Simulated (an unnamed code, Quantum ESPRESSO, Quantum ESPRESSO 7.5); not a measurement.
# Evanescent states of TlCl, caesium chloride type, lattice constant set to 3.966 Å

Wanted: the complex band structure of TlCl, caesium chloride type, lattice constant set to 3.966 Å, as for a tunnel barrier.

Program: Quantum ESPRESSO 7.5. Level of theory: plane-wave DFT, LDA, GBRV ultrasoft pseudopotentials (cross-check by the unnamed code with PAW datasets). Values are calculated unless marked as measured.

The structure was built from a prototype and need not be the compound's stable phase.

**1. The system as given**

The structure is cubic, space group Pm-3m (No. 221). The conventional cell has a = 3.966 Å, b = 3.966 Å, c = 3.966 Å, α = 90.00°, β = 90.00°, γ = 90.00°. Nearest to Tl lie 8 Cl at 3.43 Å. Cl has 8 Tl at 3.43 Å nearest. Farther neighbours, and contacts between anions beyond the nearest, are not listed.

**2. SCF with pw.x**

pwcond needs a cell whose third axis lies along the current and stands perpendicular to the other two.

Input file scf.in:

```
&control
  prefix = 'scf'
  outdir = './out'
  pseudo_dir = './pseudo'
  calculation = 'scf'
  tprnfor = .true.
/
&system
  ibrav = 0
  nat = 2
  ntyp = 2
  ecutwfc = 40
  ecutrho = 200
  occupations = 'fixed'
  nbnd = 14
/
&electrons
  conv_thr = 1e-09
  mixing_beta = 0.6
  electron_maxstep = 120
/
ATOMIC_SPECIES
  Tl  204.3800  tl_lda_v1.2.uspp.F.UPF
  Cl  35.4500  cl_lda_v1.4.uspp.F.UPF
CELL_PARAMETERS angstrom
  3.96600000000000 0.00000000000000 0.00000000000000
  0.00000000000000 3.96600000000000 0.00000000000000
  0.00000000000000 0.00000000000000 3.96600000000000
ATOMIC_POSITIONS crystal
  Tl  0.000000000000 0.000000000000 0.000000000000
  Cl  0.500000000000 0.500000000000 0.500000000000
K_POINTS automatic
  6 6 6 0 0 0
```

The run is started by

```
OMP_NUM_THREADS=1 mpirun -n 2 pw.x -nk 2 -in scf.in > scf.out
```

Standard output:

```text
Program PWSCF v.7.5 starts

     Parallel version (MPI & OpenMP), running on       2 processor cores
     Number of MPI processes:                 2
     Threads/MPI process:                     1

     MPI processes distributed on     1 nodes

     Current dimensions of program PWSCF are:
     Max number of different atomic species (ntypx) = 10
     Max number of k-points (npk) =  40000
     Max angular momentum in pseudopotentials (lmaxx) =  4
     Message from routine setup:
     using ibrav=0 with symmetry is DISCOURAGED, use correct ibrav instead

     K-points division:     npool     =       2
     Subspace diagonalization in iterative solution of the eigenvalue problem:
     a serial algorithm will be used

     G-vector sticks info
     --------------------
     sticks:   dense  smooth     PW     G-vecs:    dense   smooth      PW
     Sum         885     717    221                20005    14363    2517

     Using Slab Decomposition

     bravais-lattice index     =            0
     lattice parameter (alat)  =       7.4947  a.u.
     unit-cell volume          =     420.9735 (a.u.)^3
     number of atoms/cell      =            2
     number of atomic types    =            2
     number of electrons       =        20.00
     number of Kohn-Sham states=           14
     kinetic-energy cutoff     =      40.0000  Ry
     charge density cutoff     =     200.0000  Ry
     scf convergence threshold =      1.0E-09
     mixing beta               =       0.6000
     number of iterations used =            8  plain     mixing
     Exchange-correlation=  SLA  PZ   NOGX NOGC
                           (   1   1   0   0   0   0   0)

     celldm(1)=   7.494654  celldm(2)=   0.000000  celldm(3)=   0.000000
     celldm(4)=   0.000000  celldm(5)=   0.000000  celldm(6)=   0.000000

     crystal axes: (cart. coord. in units of alat)
               a(1) = (   1.000000   0.000000   0.000000 )
               a(2) = (   0.000000   1.000000   0.000000 )
               a(3) = (   0.000000   0.000000   1.000000 )

     reciprocal axes: (cart. coord. in units 2 pi/alat)
               b(1) = (  1.000000  0.000000  0.000000 )
               b(2) = (  0.000000  1.000000  0.000000 )
               b(3) = (  0.000000  0.000000  1.000000 )

     PseudoPot. # 1 for Tl read from file:
     ./pseudo/tl_lda_v1.2.uspp.F.UPF
     Pseudo is Ultrasoft + core correction, Zval = 13.0
     Generated by new atomic code, or converted to UPF format
     Using radial grid of  899 points,  6 beta functions with:
                l(1) =   0
                l(2) =   0
                l(3) =   1
                l(4) =   1
                l(5) =   2
                l(6) =   2
     Q(r) pseudized with  6 coefficients,  rinner =    1.100   1.100   1.100
                                                       1.100   1.100

     PseudoPot. # 2 for Cl read from file:
     ./pseudo/cl_lda_v1.4.uspp.F.UPF
     Pseudo is Ultrasoft + core correction, Zval =  7.0
     Generated by new atomic code, or converted to UPF format
     Using radial grid of  909 points,  6 beta functions with:
                l(1) =   0
                l(2) =   0
                l(3) =   1
                l(4) =   1
                l(5) =   2
                l(6) =   2
     Q(r) pseudized with  8 coefficients,  rinner =    1.300   1.300   1.300
                                                       1.300   1.300

     atomic species   valence    mass     pseudopotential
     Tl               13.00   204.38000     Tl( 1.00)
     Cl                7.00    35.45000     Cl( 1.00)

     48 Sym. Ops., with inversion, found

   Cartesian axes

     site n.     atom                  positions (alat units)
         1        Tl     tau(   1) = (   0.0000000   0.0000000   0.0000000  )
         2        Cl     tau(   2) = (   0.5000000   0.5000000   0.5000000  )

     number of k points=    20
                       cart. coord. in units 2pi/alat
        k(    1) = (   0.0000000   0.0000000   0.0000000), wk =   0.0092593
        k(    2) = (   0.0000000   0.0000000   0.1666667), wk =   0.0555556
        k(    3) = (   0.0000000   0.0000000   0.3333333), wk =   0.0555556
        k(    4) = (   0.0000000   0.0000000  -0.5000000), wk =   0.0277778
        k(    5) = (   0.0000000   0.1666667   0.1666667), wk =   0.1111111
        k(    6) = (   0.0000000   0.1666667   0.3333333), wk =   0.2222222
        k(    7) = (   0.0000000   0.1666667  -0.5000000), wk =   0.1111111
        k(    8) = (   0.0000000   0.3333333   0.3333333), wk =   0.1111111
        k(    9) = (   0.0000000   0.3333333  -0.5000000), wk =   0.1111111
        k(   10) = (   0.0000000  -0.5000000  -0.5000000), wk =   0.0277778
[...]
k(   20) = (  -0.5000000  -0.5000000  -0.5000000), wk =   0.0092593

     Dense  grid:    20005 G-vectors     FFT dimensions: (  36,  36,  36)

     Smooth grid:    14363 G-vectors     FFT dimensions: (  32,  32,  32)

     Estimated max dynamical RAM per process >      48.27 MB

     Estimated total dynamical RAM >      91.66 MB

     Check: negative core charge=   -0.000007

     Initial potential from superposition of free atoms

     starting charge      19.9966, renormalised to      20.0000

     negative rho (up, down):  6.631E-02 0.000E+00
     Starting wfcs are   13 randomized atomic wfcs +    1 random wfcs

     total cpu time spent up to now is        1.0 secs

     per-process dynamical memory:    45.3 Mb

     Self-consistent Calculation

     iteration #  1     ecut=    40.00 Ry     beta= 0.60
     Davidson diagonalization with overlap
     ethr =  1.00E-02,  avg # of iterations =  5.5

     Threshold (ethr) on eigenvalues was too large:
     Diagonalizing with lowered threshold

     Davidson diagonalization with overlap
     ethr =  4.61E-04,  avg # of iterations =  2.2

     negative rho (up, down):  6.652E-02 0.000E+00

     total cpu time spent up to now is        1.5 secs

     total energy              =    -178.23641977 Ry
     estimated scf accuracy    <       0.09112700 Ry

     iteration #  2     ecut=    40.00 Ry     beta= 0.60

     total energy              =    -178.26246706 Ry
     estimated scf accuracy    <       0.03161381 Ry

     iteration #  3     ecut=    40.00 Ry     beta= 0.60

     total energy              =    -178.26894868 Ry
     estimated scf accuracy    <       0.00069986 Ry

     iteration #  4     ecut=    40.00 Ry     beta= 0.60

     total energy              =    -178.26910863 Ry
     estimated scf accuracy    <       0.00001373 Ry

     iteration #  5     ecut=    40.00 Ry     beta= 0.60

     total energy              =    -178.26911504 Ry
     estimated scf accuracy    <       0.00000151 Ry

     iteration #  6     ecut=    40.00 Ry     beta= 0.60

     total energy              =    -178.26911574 Ry
     estimated scf accuracy    <       0.00000084 Ry

     iteration #  7     ecut=    40.00 Ry     beta= 0.60

     total energy              =    -178.26911593 Ry
     estimated scf accuracy    <          2.2E-09 Ry

     iteration #  8     ecut=    40.00 Ry     beta= 0.60

     total energy              =    -178.26911594 Ry
     estimated scf accuracy    <          6.3E-09 Ry

     iteration #  9     ecut=    40.00 Ry     beta= 0.60

     End of self-consistent calculation

          k = 0.0000 0.0000 0.0000 (  1791 PWs)   bands (ev):

    -9.3858  -5.9718  -5.9718  -5.7848  -5.7848  -5.7848  -0.7668   2.6442
     2.6442   2.6442  10.9868  10.9868  10.9868  11.5373

          k = 0.0000 0.0000 0.1667 (  1811 PWs)   bands (ev):

    -9.3400  -5.9694  -5.9380  -5.7997  -5.7997  -5.7839  -0.8986   2.7307
     2.7307   2.7703   9.0459  10.7568  10.7568  11.7137

          k = 0.0000 0.0000 0.3333 (  1783 PWs)   bands (ev):

    -9.2449  -5.9644  -5.8700  -5.8282  -5.8282  -5.7809  -1.1660   2.9132
     2.9132   3.2316   6.9042  10.2822  10.2822  12.1949

          k = 0.0000 0.0000-0.5000 (  1800 PWs)   bands (ev):

    -9.1954  -5.9621  -5.8431  -5.8431  -5.8377  -5.7797  -1.2997   3.0100
     3.0100   3.7174   5.8007  10.0410  10.0410  12.5897

          k = 0.0000 0.1667 0.1667 (  1807 PWs)   bands (ev):

    -9.2998  -5.9516  -5.9175  -5.8094  -5.7997  -5.7958  -0.9171   2.2978
     2.8008   3.2200   8.6784   9.5636  10.6743  12.4077

          k = 0.0000 0.1667 0.3333 (  1807 PWs)   bands (ev):

    -9.2170  -5.9414  -5.8528  -5.8277  -5.8258  -5.7940  -1.0023   2.2422
     2.9468   3.4177   7.1435   9.4092  10.4545  12.8025

[...]
highest occupied, lowest unoccupied level (ev):     3.7174    5.8007

!    total energy              =    -178.26911594 Ry
     estimated scf accuracy    <          6.5E-10 Ry

     The total energy is the sum of the following terms:
     one-electron contribution =     -35.08989858 Ry
     hartree contribution      =      29.95254679 Ry
     xc contribution           =     -71.12796026 Ry
     ewald contribution        =    -102.00380388 Ry

     convergence has been achieved in   9 iterations

     negative rho (up, down):  6.535E-02 0.000E+00

     Forces acting on atoms (cartesian axes, Ry/au):

     atom    1 type  1   force =     0.00000000    0.00000000    0.00000000
     atom    2 type  2   force =     0.00000000    0.00000000    0.00000000

     Total force =     0.000000     Total SCF correction =     0.000000

=------------------------------------------------------------------------------=
   JOB DONE.
=------------------------------------------------------------------------------=
```

The job ended after 4.4 s (2 MPI ranks of Intel Xeon Platinum 8375C at 2.90GHz (Ice Lake), shared host; peak memory 0.19 GiB).

Read from the output:

```
free energy                          : -2425.4749 eV
valence top, on the run's zero       : 3.717 eV
conduction bottom, on the run's zero : 5.801 eV
gap by band count                    : 2.083 eV
```

The run needed 9 iterations to bring the estimated error under 1e-09 Ry.

(Continued in part 2 of 4.)

[Long decimals in the printed logs are rounded to 6 places.]

[Repeated lines of the later SCF iterations (solver, time, negative density, dipole) and banner, clock, host and MPI lines are left out of these logs without a mark at each place.]

[Logs are printed without paths, hosts, clocks, repeated set-up lines and the standing remarks that a program may print on its own settings, such as how far it seeks lower states.]

[Hosts, paths, dates, database ids (printed as entryN), source tags and the programs' standing remarks are cut or masked in the printed files.]

[Maps of the electrostatic potential energy from the unnamed code leave out the sawtooth potential of an applied field or a dipole correction, so their vacuum need not be flat; planar profiles and work functions include it.]
